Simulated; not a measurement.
# Photoemission of C(111) with CHF2 on 25 % of the top atoms and H on the rest, part 3 of 3

Wanted: the XPS lines and the band structure of C(111) with CHF2 on 25 % of the top atoms and H on the rest.

DFT, PBE, plane-wave PAW, default files, scalar-relativistic (the session's first sound run).

So far, gap on the k-mesh (eV): step 2 (layer-resolved bands, DOS and potential) 2.93.

**3. Core holes**

This step: DFT, PBE, plane-wave PAW, own files, scalar-relativistic.

XPS shifts tell sites apart. Each chosen atom gets a core hole in a self-consistent pass of its own.

input.yaml reads:

```yaml
crystal:
  lattice:
    - [5.044499777, 0.0, 0.0]
    - [2.5222498885, 4.3686649563, 0.0]
    - [0.0, 0.0, 21.6679089229]
  atoms:
    - { symbol: F, position: [0.1599767439, 0.1079060658, 0.6936189566] }
    - { symbol: F, position: [0.7322221964, 0.1074184199, 0.6936328311] }
    - { symbol: H, position: [0.1325232853, 0.7354419283, 0.6785600171] }
    - { symbol: C_h, position: [0.0125050967, -0.0249603427, 0.6639556111] }
    - { symbol: H, position: [0.5021052401, -0.0042841598, 0.6361623886] }
    - { symbol: H, position: [-0.002975867, 0.4990375348, 0.6373383389] }
    - { symbol: H, position: [0.5039439976, 0.4989580391, 0.6373386502] }
    - { symbol: C_h, position: [-0.0007987698, 0.0015869683, 0.5906740704] }
    - { symbol: C, position: [0.5005660121, -0.0011782183, 0.586180643] }
    - { symbol: C, position: [-0.0003748854, 0.5005406041, 0.5868390754] }
    - { symbol: C, position: [0.4998212662, 0.5005185198, 0.5868399552] }
    - { symbol: C, position: [0.8332603908, 0.3334437041, 0.5652245319] }
    - { symbol: C, position: [0.3334412554, 0.3330998988, 0.5642176315] }
    - { symbol: C, position: [0.8335664901, 0.8335371605, 0.5647991911] }
    - { symbol: C, position: [0.3328851344, 0.8335119508, 0.5647991145] }
    - { symbol: C, position: [0.8341969607, 0.33160087, 0.4933660377] }
    - { symbol: C, position: [0.3331896437, 0.3336003792, 0.4928991728] }
    - { symbol: C, position: [0.8347420319, 0.8340927264, 0.4932071565] }
    - { symbol: C, position: [0.3311565052, 0.834085892, 0.4932086653] }
    - { symbol: C_h, position: [0.1665239324, 0.1666352441, 0.4693169242] }
    - { symbol: C, position: [0.6668274021, 0.1666430342, 0.4693172375] }
    - { symbol: C, position: [0.1666237059, 0.6667438397, 0.4691727093] }
    - { symbol: C, position: [0.6666687878, 0.6666497695, 0.4698485458] }
    - { symbol: C, position: [0.166666667, 0.166666667, 0.398047275] }
    - { symbol: C, position: [0.666666667, 0.166666667, 0.398047275] }
    - { symbol: C, position: [0.166666667, 0.666666667, 0.398047275] }
    - { symbol: C, position: [0.666666667, 0.666666667, 0.398047275] }
    - { symbol: C, position: [0.0, 0.0, 0.374286233] }
    - { symbol: C, position: [0.5, 0.0, 0.374286233] }
    - { symbol: C, position: [0.0, 0.5, 0.374286233] }
    - { symbol: C, position: [0.5, 0.5, 0.374286233] }
    - { symbol: H, position: [0.0, 0.0, 0.323058401] }
    - { symbol: H, position: [0.5, 0.0, 0.323058401] }
    - { symbol: H, position: [0.0, 0.5, 0.323058401] }
    - { symbol: H, position: [0.5, 0.5, 0.323058401] }
kpoints:
  mp_grid: { grid: [6, 6, 1] }
scf:
  occupations: { method: fermi_dirac, width: 0.02 }
  n_extra_bands: 25
hamiltonian:
  xc: pbe
  pseudopotentials: { kind: paw, source: dft }
output:
  forces: true
  write_potential: true
  volumetric_format: []
  core_levels:
    shells: { C_h: "1s" }
    counted_from: conduction_bottom
    add_spin: false
efield:
  axis: 3
  dipole_correction: true
```

On the command line:

```sh
> dft run input.yaml --threads 4 --pin off --max-ram 11264MiB --backend cpu --events-out ev --progress --plain --runs-dir out
```

Numbers of over 12 decimals in the logs are rounded to 6 here.

What it wrote:

```text
[...]
Crystal: 35 atoms, lattice volume = 477.512 Å³
Basis set: ecut = 1050 eV, 36937 PW (Γ), exchange–correlation on 108×108×480 points (8 copies of the dense FFT grid, shifted against one another)
Bands: 86, of which v1, the nominal top of the filled ones, is band 61 counted from 1 (60 counted from 0)
Symmetry: 1 space group operations
[...]
k-points: 20 of 36 (time reversal used)
[...]
SCF iter   1: F=—  HF=-8027.212691 eV  |F-HF|=—  |Δ(HF+E_count)|=         —  Δρ=9.28e-2  dr2=3.52e1  ethr=3.10e-3  p=-0.000 e·Å  D=-2.74e-7 V/Å  ΔV_dip=0.00 eV  dr2_dipole=1.08e-2  V_vac-E_F(+/−)=7.14/7.14 eV  ⟨swp⟩=9.2  Hψ=11370  notcnv=0  defer=189
[...]
SCF iter  10: F=-8014.569359 eV  HF=-8014.569359 eV  |F-HF|=7.67e-10  |Δ(HF+E_count)|=   6.87e-8  Δρ=1.67e-6  dr2=1.29e-8  ethr=8.20e-11  p=-0.152 e·Å  D=-5.76e-2 V/Å  ΔV_dip=1.25 eV  dr2_dipole=3.18e-10  V_vac-E_F(+/−)=3.50/2.25 eV  ⟨swp⟩=38.9  Hψ=27052  notcnv=0
SCF 1 converged in 10 iterations: F = -8014.569359 eV  dr2 = 1.29e-8
[...]
── core hole 1/3: 1s of C_h 3 ──
── 1s of C_h 3: 289.819 eV over the cell without the hole, in 21 iterations ──
── core hole 2/3: 1s of C_h 7 ──
── 1s of C_h 7: 287.773 eV over the cell without the hole, in 16 iterations ──
── core hole 3/3: 1s of C_h 19 ──
── 1s of C_h 19: 287.383 eV over the cell without the hole, in 14 iterations ──
SCF converged after 10 iterations
Free energy (F): -8014.569359 eV
[...]
Internal energy: -8014.569359 eV  (E = F + TS)
E sigma→0 (E₀):  -8014.569359 eV
Fermi energy:    2.929693 eV
Dipole field:    D = -0.057578 V/Å  (p = -0.151942 e·Å, saw-weighted, corrected)
Work function:   Φ+ = 3.5014 eV   Φ− = 2.2538 eV
[...]
--- Forces (eV/Å), atoms counted from 1 ---
  atom   1  F       0.02884907     0.01250554     0.01648890
  atom   2  F      -0.02865052     0.01277421     0.01533769
  atom   3  H      -0.00054085     0.00779456    -0.00644471
  atom   4  C_h     0.00043019    -0.02991890    -0.02979739
  atom   5  H       0.00029641    -0.00142253    -0.00426093
  atom   6  H      -0.00039851     0.00087038    -0.00075693
  atom   7  H       0.00106743     0.00097534     0.00044062
  atom   8  C_h    -0.00164776    -0.00335712     0.00116387
  atom   9  C       0.00135276    -0.00241605     0.00750322
  atom  10  C      -0.00178329     0.00379818     0.00259422
  atom  11  C       0.00166766     0.00295913     0.00172664
  atom  12  C       0.00285597    -0.00587729    -0.00071712
  atom  13  C      -0.00211067    -0.00116389    -0.00149543
  atom  14  C       0.00232447    -0.00028090    -0.00203356
  atom  15  C      -0.00241134     0.00264441    -0.00161593
  atom  16  C      -0.00099584     0.00015634    -0.00105017
  atom  17  C       0.00093175    -0.00033902    -0.00498490
  atom  18  C      -0.00016987    -0.00017853     0.00106968
  atom  19  C      -0.00014319    -0.00095226    -0.00034182
  atom  20  C_h    -0.00120298    -0.00012875     0.00086484
  atom  21  C       0.00108706    -0.00099860    -0.00030325
  atom  22  C      -0.00046531     0.00154794     0.00023418
  atom  23  C       0.00063247    -0.00004189     0.00114296
  atom  24  C      -0.03589593    -0.00579521    -0.92410975
  atom  25  C       0.03546670    -0.00533635    -0.92402526
  atom  26  C      -0.00011923     0.02215115    -0.97990002
  atom  27  C      -0.00034201    -0.00942508    -0.72927387
  atom  28  C      -0.00003049     0.00003966     0.73900416
  atom  29  C       0.00003052     0.00148559     0.80605483
  atom  30  C       0.00212386    -0.00101160     0.78776941
  atom  31  C      -0.00212432    -0.00105743     0.78754142
  atom  32  H      -0.00002219     0.00061088     0.10849166
  atom  33  H      -0.00001782    -0.00416637     0.11176075
  atom  34  H      -0.00488515     0.00175918     0.11098523
  atom  35  H       0.00484116     0.00179106     0.11095206
  max |Σ_I F_I| component: 1.53e-5 eV/Å
--- Band table (eV; the first three rows and the last of 20) ---
  k-point 0: bands = [... 57 lower, 0.3983, 0.4006, 1.4559, 1.4570, 4.3891, 5.4010, 6.0245, 6.5418, ... 21 higher]
  k-point 1: bands = [... 57 lower, 0.0892, 0.2302, 0.7462, 1.1984, 4.5519, 5.5702, 6.2067, 6.5845, ... 21 higher]
  k-point 2: bands = [... 57 lower, -0.8784, -0.6504, 0.0457, 0.5445, 5.0304, 6.0151, 6.5634, 6.6961, ... 21 higher]
  k-point 19: bands = [... 57 lower, -0.3997, -0.3397, -0.2417, -0.1998, 5.7650, 5.7840, 6.1280, 6.6960, ... 21 higher]
--- Core levels from the conduction bottom, as differences alone (as output.core_levels.counted_from types it; a hole's nearest image at 5.0 Å) ---
  the holes have no spin, as output.core_levels.add_spin types it
  atom         alike  shell      binding/eV   shift/eV difference/eV images/eV   SCF
  C_h 3            1     1s               –     +0.000       289.819         –    21
  C_h 7            1     1s               –     -2.046       287.773         –    16
  C_h 19           1     1s               –     -2.436       287.383         –    14
  the dataset of C_h with a 1s hole: scattering error 0.002 eV (0.002 eV in the local channel); free atom: scalar-relativistic, large components
```

It took 14 min on 4 threads of Arm Neoverse V1, shared host; peak memory 4.9 GiB.

This step gave:

| Quantity | Value |
| --- | --- |
| free energy | -8014.5694 eV |
| Fermi energy | 2.930 eV |
| gap on the k-mesh | 2.932 eV |
| ionisation potential, upper face | 4.974 eV |
| upper vacuum level less the lowest empty level (Kohn–Sham affinity) | 2.042 eV |
| ionisation potential, lower face | 3.726 eV |

Levels are total-energy differences with one electron taken from the core. The electron stays in the lowest empty state, so these are excitation energies, not binding energies. The hole's nearest image is 5.0 Å away, and the holes carry no spin, so absolute levels are rough.

```
atom     region  shell  level (eV)  shift (eV)  j lines (eV)  doubts
  C4  adsorbate     1s      289.82       +2.44             -       -
  C8    layer 1     1s      287.77       +0.39             -       -
 C20     middle     1s      287.38       +0.00             -       -
```

Shifts count from the last listed atom of each element. With the electron kept in the cell, its attraction to the hole differs by site and enters these shifts.

The C 1s lines of the listed atoms alone (other atoms of the cell aren't counted), as Gaussians 0.3 eV wide, no depth weighting. Table of intensity by C 1s level; read off at these points:

```
C 1s level (eV)  intensity (%)
         286.80        0.00302
         286.90         0.0780
         287.00           1.10
         287.10           8.54
         287.20           35.4
         287.30           80.1
         287.38           99.7
         287.40           99.2
         287.50           74.9
         287.60           62.8
         287.70           88.4
         287.77          100.0
         287.80           97.1
         287.90           60.4
         288.00           20.4
         288.10           3.78
         288.20          0.370
         288.30         0.0201
         288.40         6.0e-4
         288.50              0
         288.60              0
         288.70              0
         288.80              0
         288.90              0
         289.00              0
         289.10              0
         289.20         7.7e-4
         289.30         0.0259
         289.40          0.459
         289.50           4.32
         289.60           22.8
         289.70           64.0
         289.80           97.7
         289.82           98.9
         289.90           80.7
         290.00           36.1
         290.10           8.83
         290.20           1.16
         290.30         0.0819
         290.40        0.00326
```

**4. Results**

```
ionisation potential                                           : 4.98 eV (upper face; lower face 3.72 eV)
electron affinity (Kohn–Sham)                                  : 2.05 eV (slab's lowest empty level against the upper vacuum)
C core shifts among the listed atoms, from the last listed one : +0.00 to +2.44 eV
```

**Reading.** The valence top of C(111) with CHF2 on 25 % of the top atoms and H on the rest lies 4.98 eV (upper face; lower face 3.72 eV) below the vacuum and the lowest empty level 2.05 eV below the vacuum of the upper face. That empty level sits on the lower face (86 % of its weight), so it is a surface level and no edge of the bulk's conduction band; it lies 0.80 eV below the vacuum of that face. Only the strongest levels a point were stored, too few to count surface states. The upper face's value lies 1.25 eV above that of the hydrogen-covered lower face; the difference is the dipole step of the groups. Core shifts: C +0.00 to +2.44 eV. Among the sites run, the most bound C 1s level is that of C4 (adsorbate), bonded to 2 F, 1 H and 1 C; the least bound, 2.44 eV shallower, that of C20 (middle), bonded to 4 C. That is the order that electronegative neighbours give as a rule, though screening of the hole enters too. These are excitation energies with the electron kept in the cell, so its attraction to the hole, which differs by site, enters the order. At 21.2 eV the valence spectrum has its highest listed peaks within 10.8 eV at 3.0 eV (C 2p), 4.0 eV (C 2p), 5.0 eV (C 2p), 5.8 eV (C 2p) and 9.0 eV (C 2p). At 1486.7 eV the valence spectrum has its highest listed peaks within 28.1 eV at 9.0 eV (mixed, C 2s leading), 13.2 eV (C 2s), 14.6 eV (C 2s), 25.5 eV (F 2s) and 27.1 eV (F 2s). The shell named is the one with most of the intensity, cross sections included, not always the one with most states there. The slab's own atoms span 4.7 Å, so bulk bands appear as a few quantum-well levels, and states of the two faces can mix. The affinity uses the Kohn–Sham gap, which is too small, so the true affinity is lower and the true ionisation potential usually higher.

[Logs are printed without paths, hosts, clocks, repeated set-up lines and the standing remarks that a program may print on its own settings, such as how far it seeks lower states.]

[Hosts, paths, dates, database ids (printed as entryN), source tags and the programs' standing remarks are cut or masked in the printed files.]

[Maps of the electrostatic potential energy from the program leave out the sawtooth potential of an applied field or a dipole correction, so their vacuum need not be flat; work functions include it.]
